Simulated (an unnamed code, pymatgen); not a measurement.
**What does Mg2ScTi2 look like in a diffractometer?**

Space group P4/mmm (no. 123), a = 4.1212 Å, c = 6.3361 Å.

```csv
site,atom,x,y,z
2h,Ti,1/2,1/2,0.8359
1a,Sc,0,0,0
2e,Mg,1/2,0,1/2
```

A made-up structure: cell and coordinates come from a PBE relaxation of a made-up starting structure.

Q: Which lines appear with neutrons of λ = 1.1545 Å between 0° and 65°, and how strong are they (lines of intensity 1 or more; isotropic B of 0.61 Å² (Ti), 0.83 Å² (Sc) and 0.71 Å² (Mg))?

| 2θ (°) | d (Å) | I | hkl |
| --- | --- | --- | --- |
| 10.454 | 6.3361 | 1.3 | 001 |
| 16.104 | 4.1212 | 100.0 | 100 |
| 19.238 | 3.4547 | 95.2 | 101 |
| 20.997 | 3.1680 | 55.1 | 002 |
| 22.850 | 2.9141 | 3.9 | 110 |
| 25.187 | 2.6475 | 83.7 | 111 |
| 26.574 | 2.5117 | 16.0 | 102 |
| 31.227 | 2.1447 | 3.2 | 112 |
| 31.723 | 2.1120 | 2.4 | 003 |
| 32.537 | 2.0606 | 17.0 | 200 |
| 35.771 | 1.8796 | 3.0 | 103 |
| 36.505 | 1.8430 | 38.2 | 210 |
| 38.075 | 1.7697 | 47.5 | 211 |
| 39.046 | 1.7273 | 62.5 | 202 |
| 39.456 | 1.7101 | 79.5 | 113 |
| 42.489 | 1.5931 | 12.1 | 212 |
| 42.744 | 1.5840 | 13.6 | 004 |
| 45.961 | 1.4786 | 4.5 | 104 |
| 46.081 | 1.4749 | 4.5 | 203 |
| 46.679 | 1.4570 | 8.0 | 220 |
| 49.011 | 1.3917 | 1.6 | 114 |
| 49.126 | 1.3886 | 3.0 | 213 |
| 49.696 | 1.3737 | 10.2 | 300 |
| 50.932 | 1.3425 | 13.1 | 301 |
| 51.707 | 1.3238 | 35.2 | 222 |
| 52.583 | 1.3032 | 1.6 | 310 |
| 53.772 | 1.2765 | 35.2 | 311 |
| 54.518 | 1.2603 | 3.6 | 302 |
| 54.730 | 1.2558 | 32.8 | 204 |
| 56.924 | 1.2112 | 9.6 | 105 |
| 57.234 | 1.2052 | 1.8 | 312 |
| 57.439 | 1.2013 | 5.5 | 214 |
| 57.542 | 1.1993 | 2.9 | 223 |
| 59.568 | 1.1621 | 15.2 | 115 |
| 60.667 | 1.1430 | 13.5 | 320 |
| 61.752 | 1.1248 | 17.6 | 321 |
| 62.729 | 1.1091 | 62.0 | 313 |
| 64.945 | 1.0752 | 4.9 | 322 |

The strongest lines are 100 at 16.10°, 101 at 19.24° and 111 at 25.19°. Calculated with pymatgen: kinematic powder neutron diffraction, constant wavelength, bound coherent scattering lengths of natural elements, Lorentz factor 1/(sin² θ cos θ), nuclear scattering alone.

Intensity goes as |F|² × multiplicity × Lorentz factor, with F = Σ b exp(−B s²) × Σ exp 2πi(hx + ky + lz) over the elements, s = sin θ/λ (b in fm):

| hkl | s (Å⁻¹) | Ti: b·T × phase sum | Sc: b·T × phase sum | Mg: b·T × phase sum | abs F | m | L | I |
| --- | --- | --- | --- | --- | --- | --- | --- | --- |
| 100 | 0.121 | -3.41 × (-2.00) | 12.14 × (1.00) | 5.32 × (0.00) | 19.0 | 4 | 51.5 | 100.0 |
| 101 | 0.145 | -3.39 × (-1.03) | 12.08 × (1.00) | 5.30 × (0.00) | 15.6 | 8 | 36.3 | 95.2 |
| 210 | 0.271 | -3.29 × (-2.00) | 11.56 × (1.00) | 5.10 × (0.00) | 18.1 | 8 | 10.7 | 38.2 |

For 100, |F| is 64 % of what all atoms in phase would give; for 101 it is 53 %.

Measured cost of the runs behind these results (Mg2ScTi2), all on 4 threads of Arm Neoverse V2, shared host:

| program | run | level | atoms | k-mesh | cutoff | wall time |
| --- | --- | --- | --- | --- | --- | --- |
| pymatgen | neutron powder pattern | – | – | – | – | 1.1 s |
| unnamed code | cell relaxation | PBE | 5 | 6×6×5 | 420 eV | 17 s |

[Logs are printed without paths, hosts, clocks, repeated set-up lines and the standing remarks that a program may print on its own settings, such as how far it seeks lower states.]

[A formula made up here can match a known compound.]
